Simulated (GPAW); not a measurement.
# N K ELNES/XANES of wurtzite (GaN)₁₋ₓ(InN)ₓ at x = 0 from DFT, part 3 of 3

Aim: the N K edge in wurtzite (GaN)₁₋ₓ(InN)ₓ at x = 0, one member of a composition series.

GPAW 26.7.0; X-ray absorption from dipole matrix elements to empty bands, plane-wave PAW LDA.

So far. Step 5 (Spectrum with XCH, N atom 2): Main maxima below 24 eV (height): 5.2 eV (3.30), 10.7 eV (0.86) and 22.2 eV (1.01). A K edge sees empty p states on the absorber. Step 5 (Spectrum with XCH, N atom 2): The total-energy difference is 402.97 eV. One term is added: -7.76 eV, since the hole is spin-paired here and a spin-polarised one costs that much less in the free atom (computed apart). The photon energy is then 395.21 eV.

**7. Spectrum with XCH, Ga atom 1**

The holes are 5.2 Å apart. The excited electron is kept in the cell, where it fills the lowest empty states and screens the hole. After the field has converged, empty bands are computed with the density fixed and the dipole matrix elements are summed.

The absorber has 4 N at 1.95 Å (tetrahedral).

Input file xas.py:

```python
import numpy as np
from ase import Atoms
from ase.parallel import parprint, paropen
from gpaw import GPAW, PW, FermiDirac, Mixer, MixerDif, setup_paths
from gpaw.test import gen
setup_paths.insert(0, '.')
gen('Ga', name='fch1s', xcname='LDA', corehole=(1, 0, 1), write_xml=True)
from gpaw.mpi import world
world.barrier()

atoms = Atoms('GaNGaNGaNGaNGaNGaNGaNGaN',
    cell=[[6.378, 0, 0],
     [0, 5.52351, 0],
     [0, 0, 5.185]],
    scaled_positions=[[0, 0.0000033, 0.0001793],
     [0, 0.333329, 0.1236679],
     [0, 0.3333297, 0.500181],
     [0, 0.000004, 0.6237834],
     [0.25, 0.5000032, 0.0001793],
     [0.2500117, 0.8333289, 0.1236679],
     [0.25, 0.8333298, 0.500181],
     [0.2500117, 0.5000041, 0.6237834],
     [0.5, 0.0000032, 0.0001794],
     [0.5, 0.3333289, 0.1236678],
     [0.5, 0.3333298, 0.5001811],
     [0.5, 0.0000041, 0.6237833],
     [0.75, 0.5000032, 0.0001793],
     [0.7499883, 0.8333289, 0.1236679],
     [0.75, 0.8333298, 0.500181],
     [0.7499883, 0.5000041, 0.6237834]],
    pbc=True)
atoms.calc = calc = GPAW(legacy_gpaw=True, mode=PW(500, force_complex_dtype=True), xc='LDA', setups={0: 'fch1s'},
    kpts={'size': (3, 3, 3), 'gamma': True}, occupations=FermiDirac(0.04),
    charge=-1, mixer=Mixer(0.1, 5, 50), maxiter=150,
    convergence={'density': 0.0001, 'eigenstates': 1e-6}, txt='scf.txt')
energy = atoms.get_potential_energy() + calc.get_reference_energy()
ef = calc.get_fermi_level()
out = dict(energy=energy, fermi=ef, forces=atoms.get_forces().tolist())
parprint(f'all-electron energy {energy:.4f} eV, Fermi level {ef:.4f} eV')
ev = np.array([[calc.get_eigenvalues(k, s) for k in range(len(calc.get_ibz_k_points()))] for s in range(calc.get_number_of_spins())])
out['homo'], out['lumo'], out['counts'] = ev[ev < ef].max(), ev[ev > ef].min(), sorted(set((ev < ef).sum((0, 2)).tolist()))
out['filled'] = (ev[:, 0] < ef).sum(1).tolist()

from ase.units import Ha
from gpaw.xas import dipole_matrix_elements
nb = int(calc.get_number_of_electrons() / 2) + 95
top, nb = nb, nb + 8 + nb // 12
nscf = calc.fixed_density(kpts={'size': (4, 4, 4), 'gamma': True}, nbands=nb,
    convergence={'bands': top, 'eigenstates': 5e-3}, maxiter=60, txt='nscf.txt')
cell = atoms.cell.array
ops = [cell.T @ U.T @ np.linalg.inv(cell.T) for U in nscf.wfs.kd.symmetry.op_scc]
filled = [32]  # bands filled in the ground state, by spin
E = np.arange(-6, 30, 0.1)
fwhm = np.interp(E, [4, 25], [1.82, 3.5])
Y, X, zero, highest = 0, 0, 1e9, 1e9
for spin in range(nscf.get_number_of_spins()):
    wfs = nscf.wfs
    mine = wfs.bd.get_slice()  # this rank's bands
    A = dipole_matrix_elements(wfs.setups[0])
    eps = np.zeros((wfs.kd.nibzkpts, nb))
    d = np.zeros((3, A.shape[1], wfs.kd.nibzkpts, nb), complex)
    for kpt in wfs.kpt_u:
        if kpt.s == spin and 0 in kpt.P_ani:
            eps[kpt.k, mine] = kpt.eps_n * Ha
            d[:, :, kpt.k, mine] = (kpt.weight * wfs.nspins / 2) ** 0.5 * np.inner(A, kpt.P_ani[0])
    world.sum(eps)
    world.sum(d)
    T = np.einsum('amkn,bmkn->abkn', d, d.conj()).real
    T = sum(np.einsum('ai,ijkn,bj->abkn', R, T, R) for R in ops) / len(ops)
    empty = np.ones_like(eps, bool) & (np.arange(nb) >= filled[spin])
    zero, highest = min(zero, eps[empty].min()), min(highest, eps[:, top - 1].min())
    lines = [(eps, T, empty)] if spin == 0 else lines + [(eps, T, empty)]
for eps, T, empty in lines:
    f = np.einsum('aakn->akn', T).reshape(3, -1)
    x = eps.ravel() - zero
    w = np.interp(x, E, fwhm) / 2.35482
    g = np.exp(-0.5 * ((E[:, None] - x) / w) ** 2) / (w * (2 * np.pi) ** 0.5)
    Y = Y + (f * empty.ravel()) @ g.T
    X = X + (f * ~empty.ravel()) @ g.T
out.update(E=E.round(2).tolist(), xas=Y.tolist(), xes=X.tolist(), zero=zero, valid=highest - zero, nk=len(eps), nb=nb)
for i in range(0, len(E), 10):
    parprint(f'{E[i]:7.2f}', *(f'{v:10.3e}' for v in Y[:, i]))
import json
with paropen('out.json', 'w') as f:
    json.dump(out, f)
```

Launch:

```bash
$ OMP_NUM_THREADS=1 mpirun -n 4 gpaw python xas.py
```

Numbers of over 12 decimals in the logs are rounded to 6 here.

What it wrote:

```text
Input parameters:
  charge: -1
  convergence: {density: 0.0001,
                eigenstates: 1e-06}
  kpts: {gamma: True,
         size: (3, 3, 3)}
  maxiter: 150
  mixer: {backend: pulay,
          beta: 0.1,
          method: separate,
          nmaxold: 5,
          weight: 50}
  mode: {ecut: 500.0,
         force_complex_dtype: True,
         name: pw}
  occupations: {fixmagmom: False,
[...]
*p    :     0.576803
*d    :     0.000000
--------------------------------

Diagonalizing with gridspacing h=0.050

state   all-electron     PAW
-------------------------------
4s:      -0.729245    -0.729478
4p:      -0.423197    -0.423398
*d:                   -0.111370
*f:                   -0.021469
-------------------------------
all-electron energy -423955.0791 eV, Fermi level 9.9802 eV
[...]
28.00  1.293e-07  1.300e-07  1.261e-07
  29.00  1.225e-07  1.231e-07  9.772e-08
[key lines of the parts left out:]
Converged after 16 iterations.
Dipole moment: (-0.000000, 4.753268, -6.017535) |e|*Ang
Free energy:   -113.208323
Fermi level: 9.98018
```

It took 1.8 min on 4 MPI ranks of Arm Neoverse V1, shared host; peak memory 0.4 GiB.

The Ga K spectrum, Ga atom 1, excited-electron core hole (neutral cell) (energy from the bottom of the conduction band, which holds the excited electron; intensity scaled to a mean of 1 over the first 20 eV; polarised curves are means over the symmetry-equivalent atoms):

```
E (eV)  isotropic  ε ⊥ c  ε ∥ c
 -2.00       0.00   0.00   0.00
 -1.25       0.00   0.00   0.00
 -0.50       0.00   0.00   0.00
  0.25       0.01   0.01   0.01
  1.00       0.08   0.08   0.08
  1.75       0.34   0.35   0.32
  2.50       0.80   0.83   0.74
  3.25       1.12   1.15   1.08
  4.00       1.10   1.07   1.16
  4.75       1.06   0.92   1.34
  5.50       1.23   1.01   1.68
  6.25       1.50   1.30   1.90
  7.00       1.86   1.84   1.90
  7.75       2.08   2.34   1.56
  8.50       1.84   2.23   1.07
  9.25       1.41   1.70   0.84
 10.00       1.16   1.26   0.96
 10.75       1.07   1.03   1.16
 11.50       0.97   0.87   1.17
 12.25       0.81   0.71   1.01
 13.00       0.66   0.57   0.83
 13.75       0.58   0.51   0.73
 14.50       0.59   0.51   0.74
 15.25       0.67   0.58   0.84
 16.00       0.78   0.68   0.97
 16.75       0.89   0.79   1.09
 17.50       0.99   0.91   1.15
 18.25       1.06   1.03   1.10
 19.00       1.06   1.10   0.97
 19.75       1.00   1.09   0.81
 20.50       0.93   1.04   0.71
 21.25       0.88   0.98   0.68
 22.00       0.83   0.91   0.68
 22.75       0.78   0.83   0.68
 23.50       0.75   0.77   0.72
 24.25       0.75   0.72   0.80
```

Main maxima below 24 eV (height): 3.6 eV (1.14), 7.8 eV (2.08) and 18.6 eV (1.07). 

The energy difference (zero at 10382 eV) isn't read as a photon energy: for so heavy an absorber the terms left out (the hole's spin, the functional's error) amount to tens of eV or more.

**8. Results**

```yaml
absorber_and_edge: N K, atom 2 of the ground-state input (counted from 1)
surroundings: 4 Ga at 1.95 Å (tetrahedral)
highest_intensity_below_16_ev: 5.2 eV above the zero, height 3.30
photon_energy_of_the_zero_with_the_added_terms: 395.2 eV (raw 403.0 eV; LDA puts this hole about 4 eV below PBE, itself good to a few eV)
```

**Reading.** The N K edge of atom 2, with 4 Ga at 1.95 Å (tetrahedral), has its highest intensity of the first 16 eV at 5.2 eV above the zero, near 400 eV in photon energy (LDA puts this hole about 4 eV below PBE, itself good to a few eV), 3.3 times the mean level of the first 20 eV (Gaussian full width 0.9 eV up to 4 eV, rising linearly to 3.5 eV at 25 eV). At the N K edge of atom 2 polarisation matters most near 5.2 eV, where the curves differ by 1.1 on this scale. The holes are only 5.2 Å apart, so the shape is probably not converged with cell size; no larger cell was run here. The mesh is coarse (0.30 Å⁻¹ between points), so small maxima may be mesh ripples.

[Banner, clock and machine lines of the logs are left out without a mark of their own.]

[Logs are printed without paths, hosts, clocks, repeated set-up lines and the standing remarks that a program may print on its own settings, such as how far it seeks lower states.]

[Hosts, paths, dates, database ids (printed as entryN), source tags and the programs' standing remarks are cut or masked in the printed files.]

[Lists of maxima count a maximum above −3 eV only where it reaches 4 % of the highest in the window and stands out from its surroundings by 2 % of it (1.5 % where it reaches 55 %); shoulders and weaker maxima are passed over, and of the rest the first, up to two pre-edge ones and the few strongest are named.]
